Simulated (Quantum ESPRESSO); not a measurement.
# 1T-CoCl2, 1 layer: solver and mixing choices, part 5 of 6

Aim: which eigensolver and mixing brings 1T-CoCl2, 1 layer to self-consistency fastest, and whether the result stays the same.

Quantum ESPRESSO 7.5; plane-wave DFT, PBE, GBRV ultrasoft pseudopotentials.

So far. Step 7 (SCF with pw.x: david, local-TF mixing, beta 0.2 …): Counted from each run's own zero (the Fermi level), the vacuum level differs from the first run's by +6 meV. Step 8 (Ground state: david, local-TF mixing, beta 0.4, history …): Counted from each run's own zero (the Fermi level), the vacuum level differs from the first run's by +2 meV.

**9. Self-consistent run: cg, local-TF mixing, beta 0.4, history 8**

Contents of c7.in:

```
&control
  prefix = 'c7'
  outdir = './out'
  pseudo_dir = './pseudo'
  calculation = 'scf'
  tprnfor = .true.
/
&system
  ibrav = 0
  nat = 3
  ntyp = 2
  ecutwfc = 40
  ecutrho = 200
  occupations = 'smearing'
  smearing = 'fd'
  degauss = 0.004
  assume_isolated = 'esm'
  esm_bc = 'bc1'
  nspin = 2
  starting_magnetization(2) = 0.5
/
&electrons
  conv_thr = 1e-07
  mixing_beta = 0.4
  electron_maxstep = 80
  mixing_mode = 'local-TF'
  diagonalization = 'cg'
  mixing_ndim = 8
/
ATOMIC_SPECIES
  Cl  35.4500  cl_pbe_v1.4.uspp.F.UPF
  Co  58.9332  co_pbe_v1.2.uspp.F.UPF
CELL_PARAMETERS angstrom
  3.54000000000000 0.00000000000000 0.00000000000000
  -1.77000000000000 3.06572992939691 0.00000000000000
  0.00000000000000 0.00000000000000 18.81875671820065
ATOMIC_POSITIONS crystal
  Cl  0.666666666667 0.333333333333 -0.048322977587
  Co  0.000000000000 0.000000000000 0.000000000000
  Cl  0.333333333333 0.666666666667 0.048322977587
K_POINTS automatic
  12 12 1 0 0 0
```

Command:

```bash
$ OMP_NUM_THREADS=1 mpirun -n 4 pw.x -nk 4 -in c7.in > c7.out
```

What it wrote:

```text
[banner, memory and clock lines left out]
Program PWSCF v.7.5 starts
[...]
Message from routine setup:
[...]
number of electrons       =        31.00
     number of Kohn-Sham states=           20
     kinetic-energy cutoff     =      40.0000  Ry
     charge density cutoff     =     200.0000  Ry
[...]
number of k points=    19  Fermi-Dirac smearing, width (Ry)=  0.0040
[...]
Dense  grid:    65645 G-vectors     FFT dimensions: (  32,  32, 162)
[...]
negative rho (up, down):  1.571E-02 1.606E-02
     Starting wfcs are   21 randomized atomic wfcs
[...]
negative rho (up, down):  4.028E-02 1.804E-02
[...]
estimated scf accuracy    <       6.78221229 Ry
     total magnetization       =     3.97 Bohr mag/cell
     absolute magnetization    =     4.50 Bohr mag/cell
[...]
negative rho (up, down):  3.210E-02 1.838E-02
[...]
estimated scf accuracy    <       0.59011730 Ry
     total magnetization       =     3.00 Bohr mag/cell
     absolute magnetization    =     3.20 Bohr mag/cell
[...]
negative rho (up, down):  2.030E-02 1.925E-02
[...]
estimated scf accuracy    <       0.20085079 Ry
     total magnetization       =     3.00 Bohr mag/cell
     absolute magnetization    =     3.03 Bohr mag/cell
[...]
negative rho (up, down):  2.232E-02 2.056E-02
[...]
estimated scf accuracy    <       0.24714596 Ry
     total magnetization       =     1.76 Bohr mag/cell
     absolute magnetization    =     1.87 Bohr mag/cell
[...]
negative rho (up, down):  1.834E-02 1.859E-02
[...]
estimated scf accuracy    <       0.78012472 Ry
     total magnetization       =     1.59 Bohr mag/cell
     absolute magnetization    =     1.75 Bohr mag/cell
[...]
negative rho (up, down):  1.751E-02 1.735E-02
[...]
estimated scf accuracy    <       0.20063641 Ry
     total magnetization       =     1.34 Bohr mag/cell
     absolute magnetization    =     1.46 Bohr mag/cell
[...]
negative rho (up, down):  1.687E-02 1.650E-02
[...]
estimated scf accuracy    <       0.06983803 Ry
     total magnetization       =     1.19 Bohr mag/cell
     absolute magnetization    =     1.29 Bohr mag/cell
[...]
negative rho (up, down):  1.535E-02 1.493E-02
[...]
estimated scf accuracy    <       0.01933917 Ry
     total magnetization       =     1.14 Bohr mag/cell
     absolute magnetization    =     1.22 Bohr mag/cell
[...]
negative rho (up, down):  1.535E-02 1.474E-02
[...]
estimated scf accuracy    <       0.00050211 Ry
     total magnetization       =     1.00 Bohr mag/cell
     absolute magnetization    =     1.04 Bohr mag/cell
[...]
negative rho (up, down):  1.500E-02 1.439E-02
[...]
estimated scf accuracy    <       0.00113252 Ry
     total magnetization       =     1.01 Bohr mag/cell
     absolute magnetization    =     1.06 Bohr mag/cell
[...]
negative rho (up, down):  1.498E-02 1.437E-02
[...]
estimated scf accuracy    <       0.00029792 Ry
     total magnetization       =     1.00 Bohr mag/cell
     absolute magnetization    =     1.04 Bohr mag/cell
[...]
negative rho (up, down):  1.494E-02 1.434E-02
[...]
estimated scf accuracy    <       0.00004536 Ry
     total magnetization       =     1.00 Bohr mag/cell
     absolute magnetization    =     1.04 Bohr mag/cell
[...]
negative rho (up, down):  1.493E-02 1.436E-02
[...]
estimated scf accuracy    <       0.00002598 Ry
     total magnetization       =     1.00 Bohr mag/cell
     absolute magnetization    =     1.04 Bohr mag/cell
[...]
negative rho (up, down):  1.495E-02 1.441E-02
[...]
estimated scf accuracy    <       0.00000886 Ry
     total magnetization       =     1.00 Bohr mag/cell
     absolute magnetization    =     1.04 Bohr mag/cell
[...]
negative rho (up, down):  1.496E-02 1.442E-02
[...]
estimated scf accuracy    <       0.00000311 Ry
     total magnetization       =     1.00 Bohr mag/cell
     absolute magnetization    =     1.04 Bohr mag/cell
[...]
negative rho (up, down):  1.496E-02 1.445E-02
[...]
estimated scf accuracy    <       0.00000192 Ry
     total magnetization       =     1.00 Bohr mag/cell
     absolute magnetization    =     1.04 Bohr mag/cell
[...]
negative rho (up, down):  1.497E-02 1.446E-02
[...]
estimated scf accuracy    <       0.00000243 Ry
     total magnetization       =     1.00 Bohr mag/cell
     absolute magnetization    =     1.04 Bohr mag/cell
[...]
negative rho (up, down):  1.500E-02 1.451E-02
[...]
the Fermi energy is    -5.0071 ev
!    total energy              =    -365.10144365 Ry
     estimated scf accuracy    <       0.00000010 Ry
     smearing contrib. (-TS)   =      -0.00127583 Ry
     internal energy E=F+TS    =    -365.10016782 Ry
[...]
one-electron contribution =     295.43808678 Ry
     hartree contribution      =    -150.29121477 Ry
     xc contribution           =     -51.76827419 Ry
     ewald contribution        =    -458.47876564 Ry
     total magnetization       =     1.00 Bohr mag/cell
     absolute magnetization    =     1.04 Bohr mag/cell
     convergence has been achieved in  18 iterations
     negative rho (up, down):  1.500E-02 1.451E-02
[...]
Total force =     0.175016     Total SCF correction =     0.000425
[...]
```

The job ended after 2.1 min (4 MPI ranks of Arm Neoverse N1, shared host; peak memory 0.59 GiB).

Read from the output:

- Fermi energy: -5.007 eV
- vacuum line at the lower end of the cell, over the Fermi level: 5.007 eV
- vacuum line at the upper end of the cell, over the Fermi level: 5.007 eV

The program's own clock; routines nest. Time by routine:

```
  routine  wall time (s)  calls
    PWSCF          123.3      1
electrons            120      1
  c_bands          86.84     18
 ccgdiagg          62.75    180
    h_psi          61.37   8880
     fftw          51.59  28220
  hs_1psi           50.7   8700
 vloc_psi          48.82   8880
   wfcrot           17.5    180
 sum_band          14.81     18
    s_psi          10.42  17580
  mix_rho          10.39     18
   calbec           9.15  17800
   s_1psi           8.57   8700
```

Counted from each run's own zero (the Fermi level), the vacuum level differs from the first run's by +5 meV.

**10. SCF with pw.x: ppcg, local-TF mixing, beta 0.4, history 8**

c8.in, as its differences from the input of step 9:

```diff
@@ -1,3 +1,3 @@
 &control
-  prefix = 'c7'
+  prefix = 'c8'
   outdir = './out'
@@ -26,3 +26,3 @@
   mixing_mode = 'local-TF'
-  diagonalization = 'cg'
+  diagonalization = 'ppcg'
   mixing_ndim = 8
```

Command:

```bash
$ OMP_NUM_THREADS=1 mpirun -n 4 pw.x -nk 4 -in c8.in > c8.out
```

What it wrote:

```text
[banner, memory and clock lines left out]
Program PWSCF v.7.5 starts

          URL

 %%%%%%%%%%%%%%%%%%%%%%%%%%%%%%%%%%%%%%%%%%%%%%%%%%%%%%%%%%%%%%%%%%%%%%%%%%%%%%
     Error in routine iosys (1):
     PPCG diagonalization not supported anymore (Dec. 2024)
 %%%%%%%%%%%%%%%%%%%%%%%%%%%%%%%%%%%%%%%%%%%%%%%%%%%%%%%%%%%%%%%%%%%%%%%%%%%%%%

     stopping ...
[the rest left out]
```

Wall time 0.57 s (4 MPI ranks); peak memory 0.09 GiB.

The input was rejected at the start.

The fault put into the input: an eigensolver that this release has dropped (electrons.diagonalization = "ppcg").

The message: “iosys (1): PPCG diagonalization not supported anymore (Dec. 2024)”. This release no longer has that solver; david, paro or rmm-davidson serve.

**11. Self-consistent run: paro, local-TF mixing, beta 0.4, history 8**

c9.in, as its differences from the input of step 10:

```diff
@@ -1,3 +1,3 @@
 &control
-  prefix = 'c8'
+  prefix = 'c9'
   outdir = './out'
@@ -26,3 +26,3 @@
   mixing_mode = 'local-TF'
-  diagonalization = 'ppcg'
+  diagonalization = 'paro'
   mixing_ndim = 8
```

Command:

```bash
$ OMP_NUM_THREADS=1 mpirun -n 4 pw.x -nk 4 -in c9.in > c9.out
```

What it wrote:

```text
[banner, memory and clock lines left out]
Program PWSCF v.7.5 starts
[...]
Message from routine setup:
[...]
number of electrons       =        31.00
     number of Kohn-Sham states=           20
     kinetic-energy cutoff     =      40.0000  Ry
     charge density cutoff     =     200.0000  Ry
[...]
number of k points=    19  Fermi-Dirac smearing, width (Ry)=  0.0040
[...]
Dense  grid:    65645 G-vectors     FFT dimensions: (  32,  32, 162)
[...]
negative rho (up, down):  1.571E-02 1.606E-02
     Starting wfcs are   21 randomized atomic wfcs
[...]
negative rho (up, down):  4.125E-02 1.926E-02
[...]
estimated scf accuracy    <       7.19093327 Ry
     total magnetization       =     4.12 Bohr mag/cell
     absolute magnetization    =     4.42 Bohr mag/cell
[...]
negative rho (up, down):  3.252E-02 1.939E-02
[...]
estimated scf accuracy    <       0.64263324 Ry
     total magnetization       =     3.00 Bohr mag/cell
     absolute magnetization    =     3.12 Bohr mag/cell
[...]
negative rho (up, down):  2.007E-02 1.814E-02
[...]
estimated scf accuracy    <       0.20344570 Ry
     total magnetization       =     3.00 Bohr mag/cell
     absolute magnetization    =     3.02 Bohr mag/cell
[...]
negative rho (up, down):  1.669E-02 1.646E-02
[...]
estimated scf accuracy    <       0.07598867 Ry
     total magnetization       =     2.32 Bohr mag/cell
     absolute magnetization    =     2.37 Bohr mag/cell
[...]
negative rho (up, down):  1.516E-02 1.567E-02
[...]
estimated scf accuracy    <       0.03287481 Ry
     total magnetization       =     1.64 Bohr mag/cell
     absolute magnetization    =     1.73 Bohr mag/cell
[...]
negative rho (up, down):  1.525E-02 1.529E-02
[...]
estimated scf accuracy    <       0.07174056 Ry
     total magnetization       =     1.00 Bohr mag/cell
     absolute magnetization    =     1.06 Bohr mag/cell
[...]
negative rho (up, down):  1.504E-02 1.433E-02
[...]
estimated scf accuracy    <       0.03013395 Ry
     total magnetization       =     1.00 Bohr mag/cell
     absolute magnetization    =     1.04 Bohr mag/cell
[...]
negative rho (up, down):  1.507E-02 1.449E-02
[...]
estimated scf accuracy    <       0.00933807 Ry
     total magnetization       =     1.03 Bohr mag/cell
     absolute magnetization    =     1.11 Bohr mag/cell
[...]
negative rho (up, down):  1.506E-02 1.444E-02
[...]
estimated scf accuracy    <       0.00303968 Ry
     total magnetization       =     1.00 Bohr mag/cell
     absolute magnetization    =     1.03 Bohr mag/cell
[...]
negative rho (up, down):  1.502E-02 1.447E-02
[...]
estimated scf accuracy    <       0.00058759 Ry
     total magnetization       =     1.00 Bohr mag/cell
     absolute magnetization    =     1.03 Bohr mag/cell
[...]
negative rho (up, down):  1.489E-02 1.436E-02
[...]
estimated scf accuracy    <       0.00025805 Ry
     total magnetization       =     1.00 Bohr mag/cell
     absolute magnetization    =     1.03 Bohr mag/cell
[...]
negative rho (up, down):  1.502E-02 1.445E-02
[...]
estimated scf accuracy    <       0.00096909 Ry
     total magnetization       =     1.00 Bohr mag/cell
     absolute magnetization    =     1.03 Bohr mag/cell
[...]
negative rho (up, down):  1.505E-02 1.450E-02
[...]
estimated scf accuracy    <       0.00108517 Ry
     total magnetization       =     1.00 Bohr mag/cell
     absolute magnetization    =     1.05 Bohr mag/cell
[...]
negative rho (up, down):  1.504E-02 1.449E-02
[...]
estimated scf accuracy    <       0.00017856 Ry
     total magnetization       =     1.00 Bohr mag/cell
     absolute magnetization    =     1.04 Bohr mag/cell
[...]
negative rho (up, down):  1.499E-02 1.447E-02
[...]
estimated scf accuracy    <       0.00003953 Ry
     total magnetization       =     1.00 Bohr mag/cell
     absolute magnetization    =     1.04 Bohr mag/cell
[...]
negative rho (up, down):  1.498E-02 1.446E-02
[...]
estimated scf accuracy    <       0.00000754 Ry
     total magnetization       =     1.00 Bohr mag/cell
     absolute magnetization    =     1.04 Bohr mag/cell
[...]
negative rho (up, down):  1.499E-02 1.449E-02
[...]
estimated scf accuracy    <       0.00000097 Ry
     total magnetization       =     1.00 Bohr mag/cell
     absolute magnetization    =     1.04 Bohr mag/cell
[...]
negative rho (up, down):  1.500E-02 1.451E-02
[...]
the Fermi energy is    -5.0053 ev
!    total energy              =    -365.10144374 Ry
     estimated scf accuracy    <       0.00000004 Ry
     smearing contrib. (-TS)   =      -0.00127559 Ry
     internal energy E=F+TS    =    -365.10016814 Ry
[...]
one-electron contribution =     295.43436985 Ry
     hartree contribution      =    -150.28712318 Ry
     xc contribution           =     -51.76864917 Ry
     ewald contribution        =    -458.47876564 Ry
     total magnetization       =     1.00 Bohr mag/cell
     absolute magnetization    =     1.04 Bohr mag/cell
     convergence has been achieved in  18 iterations
     negative rho (up, down):  1.500E-02 1.451E-02
[...]
Total force =     0.175086     Total SCF correction =     0.000057
[...]
```

Wall time 4.6 min (4 MPI ranks); peak memory 0.64 GiB.

Numbers from this step:

| Item | Value |
| --- | --- |
| Fermi energy | -5.005 eV |
| vacuum line at the lower end of the cell, over the Fermi level | 5.005 eV |
| vacuum line at the upper end of the cell, over the Fermi level | 5.005 eV |

The program's own clock; routines nest. Time by routine:

```
     routine  wall time (s)  calls
       PWSCF          277.2      1
   electrons          273.8      1
     c_bands          241.5     18
      paro_k          189.9    180
       h_psi          142.7   5447
    vloc_psi            124   5447
        fftw          121.1  68072
    sum_band          14.33     18
     mix_rho          10.07     18
      calbec          10.05   5667
h_psi:calbec           9.14   5447
  add_vuspsi           9.08   5447
       s_psi           8.99   5447
        ffts           6.14   2159
```

Counted from each run's own zero (the Fermi level), the vacuum level differs from the first run's by +3 meV.

(Continued in part 6 of 6.)

[Logs are printed without paths, hosts, clocks, repeated set-up lines and the standing remarks that a program may print on its own settings, such as how far it seeks lower states.]

[Hosts, paths, dates, database ids (printed as entryN), source tags and the programs' standing remarks are cut or masked in the printed files.]

[Maps of the electrostatic potential energy from the unnamed code leave out the sawtooth potential of an applied field or a dipole correction, so their vacuum need not be flat; planar profiles and work functions include it.]
